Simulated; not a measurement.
# Cs2MgHgF6 (Mg on 50 % of the Hg sites, one arrangement): unfolded bands, part 2 of 2

How much of the parent's band structure survives the second element in Cs2MgHgF6 (Mg on 50 % of the Hg sites, one arrangement)? Spin–orbit coupling is left out of the bands unless a step names it.

DFT, PBE, plane-wave PAW, default files, scalar-relativistic (the session's first sound run).

So far, gap on the k-mesh (eV): step 2 (unfolding onto the small cell) 2.25.

The structure was built from a prototype and need not be the compound's stable phase.

**3. With LDA**

This step: DFT, LDA, plane-wave PAW, default files, scalar-relativistic.

The run is repeated with LDA on the same cell, to see how much the levels hang on the functional.

File input.yaml:

```yaml
crystal:
  lattice:
    - [4.4111535, -4.4111535, -4.4111535]
    - [-4.4111535, 4.4111535, -4.4111535]
    - [4.4111535, 4.4111535, 4.4111535]
  atoms:
    - { symbol: Hg, position: [0.5, 0.5, 0.5] }
    - { symbol: Mg, position: [0.0, 0.0, 0.5] }
    - { symbol: Mg, position: [0.0, 0.5, 0.0] }
    - { symbol: Hg, position: [0.5, 0.0, 0.0] }
    - { symbol: Cs, position: [0.5, 0.5, 0.0] }
    - { symbol: Cs, position: [0.0, 0.0, 0.0] }
    - { symbol: Cs, position: [0.0, 0.5, 0.5] }
    - { symbol: Cs, position: [0.5, 0.0, 0.5] }
    - { symbol: F, position: [0.7705245227, 0.7705245227, 0.5] }
    - { symbol: F, position: [0.2294754773, 0.2294754773, 0.5] }
    - { symbol: F, position: [0.2294754773, 0.7294754773, 0.0] }
    - { symbol: F, position: [0.7705245227, 0.2705245227, 0.0] }
    - { symbol: F, position: [0.5, 0.25, 0.25] }
    - { symbol: F, position: [0.0, 0.75, 0.25] }
    - { symbol: F, position: [0.0, 0.25, 0.75] }
    - { symbol: F, position: [0.5, 0.75, 0.75] }
    - { symbol: F, position: [0.2294754773, 0.5, 0.2294754773] }
    - { symbol: F, position: [0.7705245227, 0.0, 0.2705245227] }
    - { symbol: F, position: [0.7705245227, 0.5, 0.7705245227] }
    - { symbol: F, position: [0.2294754773, 0.0, 0.7294754773] }
kpoints:
  mp_grid: { grid: [4, 4, 4] }
scf:
  occupations: { method: fermi_dirac, width: 0.02 }
  n_extra_bands: 18
hamiltonian:
  xc: lda
  pseudopotentials: { kind: paw }
output:
  forces: true
  stress: true
  eigenstates:
    kpoints:
      - [0.0, 0.0, 0.0]
      - [-0.08333333, 0.08333333, 0.08333333]
      - [-0.16666667, 0.16666667, 0.16666667]
      - [-0.25, 0.25, 0.25]
      - [-0.33333333, 0.33333333, 0.33333333]
      - [-0.41666667, 0.41666667, 0.41666667]
      # [... 32 more points ...]
      - [-0.16666667, -0.16666667, 0.16666667]
      - [-0.08333333, -0.08333333, 0.08333333]
    e_range: [-7.0, 6.0]
    unfold: { supercell_matrix: [[1, -1, -1], [-1, 1, -1], [1, 1, 1]] }
```

Started as:

```bash
$ dft run input.yaml --threads 8 --pin off --max-ram 12288MiB --backend cpu --events-out ev --progress --plain --runs-dir out
```

Run time: 13 s. Hardware: 8 threads of AMD EPYC 7B13 (Zen 3), shared host; peak memory 2.1 GiB.

Numbers from this step:

```
free energy       : -62411.6913 eV
Fermi energy      : 5.187 eV
pressure          : -5.213 GPa
gap on the k-mesh : 2.047 eV
```

A(k,E), total over k along the path and E. Zero: valence-band maximum.

Ten even steps from '0' (0.05 eV⁻¹) to '9' (4.97 eV⁻¹), each cell a mean:
```
001000000000000000000000000000
010000000001000100000000000000
110000000000111000000000000000
100000000000010000000000000000
000000000000000000000000000000
000000000000000000000000000000
000000000000000000000000000000
000000111000000000011110001111
211222222211121112333322233222
655544444454565445676554466554
776445678777777788999875479988
689999855688767777766899976765
556888877776555776444567854577
554332244344556543111122221124
554433333334554211111112321123
112233211222122211111112321111
111221111111111221111122221111
334444322333333444444333444332
443334555544444444333444333455
666666556667666655444456654445
654334577655665655322454332367
122111222222111234555532135632
```
Columns: k along the path (Å⁻¹) from 0 to 5.38 (not evenly spaced); rows upwards: E (eV) from -5.67 to 3.20.

Peaks of A(k,E) at the labelled points: for each region the eleven nearest the zero at most, each over 6 % of that point's highest, and the highest may be left out; weight and spread sum the levels within three half widths or 0.3 eV, so near peaks share levels. Peaks of the spectral function:

| point | weight on | E (eV) | A (1/eV) | weight near the peak | rms spread of levels (eV) |
| --- | --- | --- | --- | --- | --- |
| Γ | total | -4.91 | 4.544 | 3.539 | 0.166 |
| Γ | total | -4.17 | 2.73 | 2.382 | 0.31 |
| Γ | total | -2.61 | 3.51 | 3.684 | 0.293 |
| Γ | total | -2.05 | 3.747 | 3.785 | 0.339 |
| Γ | total | -1.19 | 4.217 | 4.245 | 0.276 |
| Γ | total | -0.85 | 3.349 | 4.96 | 0.315 |
| Γ | total | -0.61 | 3.412 | 4.065 | 0.267 |
| Γ | total | 2.05 | 1.367 | 0.823 | 0 |
| X | total | -4.75 | 3.74 | 3.085 | 0.178 |
| X | total | -3.83 | 2.791 | 1.525 | 0.034 |
| X | total | -2.85 | 2.926 | 1.572 | 0 |
| X | total | -1.57 | 5.488 | 5.68 | 0.236 |
| X | total | -0.57 | 2.805 | 2.312 | 0.27 |
| M | total | -5.09 | 4.24 | 3.5 | 0.177 |
| M | total | -4.37 | 2.808 | 3 | 0.247 |
| M | total | -2.59 | 2.411 | 2 | 0.255 |
| M | total | -1.89 | 4.07 | 3 | 0.196 |
| M | total | -1.09 | 4.805 | 4 | 0.192 |
| M | total | -0.01 | 1.173 | 0.5 | 0 |
| R | total | -4.63 | 2.442 | 1.915 | 0.191 |
| R | total | -3.83 | 2.582 | 1.475 | 0.037 |
| R | total | -2.85 | 1.008 | 0.428 | 0 |
| R | total | -1.61 | 2.814 | 4.32 | 0.303 |
| R | total | -1.05 | 5.627 | 6.408 | 0.353 |
| R | total | -0.59 | 3.802 | 5.688 | 0.298 |

Edge weights, by row:

| state (among the solved points) | E (eV) | k1 | k2 | k3 | weight |
| --- | --- | --- | --- | --- | --- |
| valence top | 0 | 0 | 0.5 | 0.5 | 0.5 |
| valence top | 0 | 0.5 | 0.5 | 0 | 0.5 |
| conduction bottom | 2.047 | 0 | 0 | 0 | 0.823 |
| conduction bottom | 2.047 | 0.5 | 0 | 0.5 | 0.177 |

Levels are drawn here with a half width of 0.2 eV, so heights of A(k,E) don't compare between steps with other widths.

The two runs compared:

| quantity | this run | base run | difference |
| --- | --- | --- | --- |
| gap on the k-mesh (eV) | 2.0471 | 2.2460 | -0.199 |

The two runs differ clearly in the gap on the k-mesh: 2.05 eV against 2.25 eV.

At this level the gap is 2.05 eV on the k-mesh of the self-consistent run, which can miss the band edges. At -5.2 GPa the cell is away from the equilibrium volume of this level: left free, it would shrink.

**4. Other settings: total_charge = 1 and basis.ecutrho_ratio = 12**

This step: DFT, PBE, plane-wave PAW, default files, scalar-relativistic; changed: total_charge = 1, basis.ecutrho_ratio = 12.

Some settings are changed to see whether the read-outs move.

Changes to input.yaml since step 3:

```diff
@@ -32,3 +32,3 @@
 hamiltonian:
-  xc: lda
+  xc: pbe
   pseudopotentials: { kind: paw }
@@ -40,11 +40,14 @@
       - [0.0, 0.0, 0.0]
-      - [-0.08333333, 0.08333333, 0.08333333]
-      - [-0.16666667, 0.16666667, 0.16666667]
       - [-0.25, 0.25, 0.25]
-      - [-0.33333333, 0.33333333, 0.33333333]
-      - [-0.41666667, 0.41666667, 0.41666667]
-      # [... 32 more points ...]
-      - [-0.16666667, -0.16666667, 0.16666667]
-      - [-0.08333333, -0.08333333, 0.08333333]
+      - [-0.5, 0.5, 0.5]
+      - [-0.25, 0.25, -0.25]
+      - [0.0, 0.0, -0.25]
+      - [0.0, 0.0, 0.5]
+      # [... 6 more points ...]
+      - [-0.5, 0.25, -0.25]
+      - [-0.25, -0.25, 0.25]
     e_range: [-7.0, 6.0]
     unfold: { supercell_matrix: [[1, -1, -1], [-1, 1, -1], [1, 1, 1]] }
+total_charge: 1
+basis:
+  ecutrho_ratio: 12
```

Wall time 10 s (8 threads); peak memory 2.6 GiB.

This run has no spin polarisation although its electron count is odd.

This step gave:

```
free energy             : -63880.2433 eV
energy at zero smearing : -63880.2327 eV
smearing term TS        : 0.02122 eV
Fermi energy            : 3.898 eV
pressure                : 2.063 GPa
```

A(k,E), total over k along the path and E. Zero: Fermi level.

Ten even steps from '_' (0.0 eV⁻¹) to '@' (6.3 eV⁻¹), each cell a mean:
```
__..________..______..__________________
______________..__..____________________
::______________::______________________
________________________________________
________________________________________
________________________________________
________________________________________
______....______________........__......
**==++++++++==++**++++##@@##++++++@@**++
##@@******##%%%%##%%##%%##%%##****####**
::--%%**====++::::--++----==**##%%--====
++++::--======++++**==::....--::::..::==
======::------====::..__....__::==....--
..____..____..__......________::____..__
____________________..______..__________
..==++++====--::..::========--++++======
@@**==++==**##%%@@%%++==--==++++==--====
==::::--##++--==========----++::::--==##
__......____....__....==++==......++==__
__..________..______..__..________..____
__________..__________..________________
____......______________................
```
Columns: k along the path (Å⁻¹) from 0 to 5.38 (not evenly spaced); rows upwards: E (eV) from -6.7 to 3.88.

Peaks of A(k,E) at the labelled points: for each region the eleven nearest the zero at most, each over 6 % of that point's highest, and the highest may be left out; weight and spread sum the levels within three half widths or 0.3 eV, so near peaks share levels. Peaks of the spectral function, the first 40 of 41 rows:

| point | weight on | E (eV) | A (1/eV) | weight near the peak | rms spread of levels (eV) |
| --- | --- | --- | --- | --- | --- |
| Γ | total | -4.12 | 11.49 | 4.074 | 0.099 |
| Γ | total | -3.44 | 2.38 | 0.527 | 0.001 |
| Γ | total | -2.56 | 1.792 | 0.379 | 0 |
| Γ | total | -2.02 | 6.675 | 1.567 | 0 |
| Γ | total | -1.7 | 4.997 | 1.836 | 0.128 |
| Γ | total | -1.46 | 3.612 | 1.836 | 0.128 |
| Γ | total | -0.8 | 5.029 | 2.785 | 0.122 |
| Γ | total | -0.6 | 7.442 | 2.611 | 0.113 |
| Γ | total | -0.28 | 6.006 | 2.468 | 0.1 |
| Γ | total | -0.1 | 5.304 | 2.468 | 0.1 |
| Γ | total | 2.66 | 3.202 | 0.805 | 0 |
| X | total | -4.92 | 0.704 | 0.102 | - |
| X | total | -4.42 | 3.736 | 0.86 | 0.014 |
| X | total | -4.1 | 5.188 | 1.814 | 0.135 |
| X | total | -3.82 | 3.473 | 2.204 | 0.196 |
| X | total | -3.5 | 6.251 | 1.723 | 0.042 |
| X | total | -2.24 | 6.387 | 1.562 | 0 |
| X | total | -1.36 | 7.834 | 2.707 | 0.066 |
| X | total | -0.82 | 8.217 | 2.761 | 0.091 |
| X | total | -0.52 | 2.495 | 2.699 | 0.228 |
| X | total | -0.08 | 5.073 | 1.818 | 0.096 |
| M | total | -4.58 | 5.694 | 3.5 | 0.136 |
| M | total | -4.34 | 7.722 | 3 | 0.108 |
| M | total | -4.04 | 2.882 | 1 | 0.143 |
| M | total | -3.66 | 4.286 | 1.5 | 0.064 |
| M | total | -2.04 | 4.782 | 1.5 | 0.063 |
| M | total | -1.58 | 4.875 | 2.5 | 0.121 |
| M | total | -1.34 | 6.293 | 2.5 | 0.121 |
| M | total | -0.52 | 10.99 | 3 | 0.03 |
| M | total | -0.2 | 4.78 | 1.5 | 0.131 |
| M | total | 0.2 | 2.338 | 0.5 | 0 |
| R | total | -4.92 | 4.088 | 0.898 | - |
| R | total | -4.42 | 4.818 | 1.14 | 0.014 |
| R | total | -4.1 | 3.829 | 1.186 | 0.129 |
| R | total | -3.8 | 2.236 | 1.796 | 0.224 |
| R | total | -3.52 | 3.96 | 1.633 | 0.121 |
| R | total | -2.24 | 1.87 | 0.438 | 0 |
| R | total | -1.36 | 4.691 | 1.293 | 0.041 |
| R | total | -0.52 | 10.35 | 4.301 | 0.14 |
| R | total | -0.36 | 6.733 | 5.164 | 0.181 |

Levels are drawn here with a half width of 0.08 eV, so heights of A(k,E) don't compare between steps with other widths.

The free energy moves by 208.1 meV an atom against the base run.

**5. Outcome**

| Property | Result |
| --- | --- |
| least gap of the main run, on its meshes and path | 2.25 eV |
| valence top among the solved points | 0.00 eV, weight 0.50 at (0.00, 0.50, 0.50) of the small cell's zone |
| conduction bottom among the solved points | 2.25 eV, weight 0.81 at (0.00, 0.00, 0.00) of the small cell's zone |
| weight of the stored levels near the edges (6 eV each way at most) held by levels of under half a state | 26 %, in 11.8 levels a point |
| strongest listed peak within 13 eV of the zero, at 1486.7 eV | 4.1 eV binding, mostly Hg 5d |
| strongest listed peak within 13 eV of the zero, at 21.2 eV | 5.0 eV binding, mostly Cs 5p |
| Hg 5d centre of the filled part | -3.95 eV (10.0 states an atom) |

In Cs2MgHgF6 (Mg on 50 % of the Hg sites, one arrangement), 33 % of the unfolded weight of the stored levels near the edges (6 eV each way at most) lies in levels of weight 0.8 or more, which follow one band of the small cell, and 26 % in levels under 0.5; close or degenerate levels can share a band's weight without a visible splitting, and the cell has a gap of 2.25 eV. At 21.2 eV the valence spectrum has its highest listed peaks within 10.8 eV at 1.3 eV (F 2p), 1.8 eV (F 2p), 4.0 eV (Hg 5d) and 5.0 eV (Cs 5p). At 1486.7 eV the valence spectrum has its highest listed peaks within 13 eV at 4.1 eV (Hg 5d) and 4.8 eV (Hg 5d). The shell named is the one with most of the intensity, cross sections included, not always the one with most states there. With LDA, the gap moves from 2.25 to 2.05 eV. The spectra rest on a 4×4×4 mesh, so closely spaced maxima can be ripples of the mesh. Spin–orbit coupling is left out, which matters for the heavy atoms here. Semilocal Kohn–Sham gaps are too small. Point labels of the unfolded spectra are those of the small cell's ideal zone; band tables of other cells use their own zones, and a strained cell shifts the points a little. One cell of 20 atoms and one direction of each star were sampled; over many such cells the split levels would merge into broadened bands.

[Logs are printed without paths, hosts, clocks, repeated set-up lines and the standing remarks that a program may print on its own settings, such as how far it seeks lower states.]

[Hosts, paths, dates, database ids (printed as entryN), source tags and the programs' standing remarks are cut or masked in the printed files.]

[Maps of the electrostatic potential energy from the program leave out the sawtooth potential of an applied field or a dipole correction, so their vacuum need not be flat; work functions include it.]
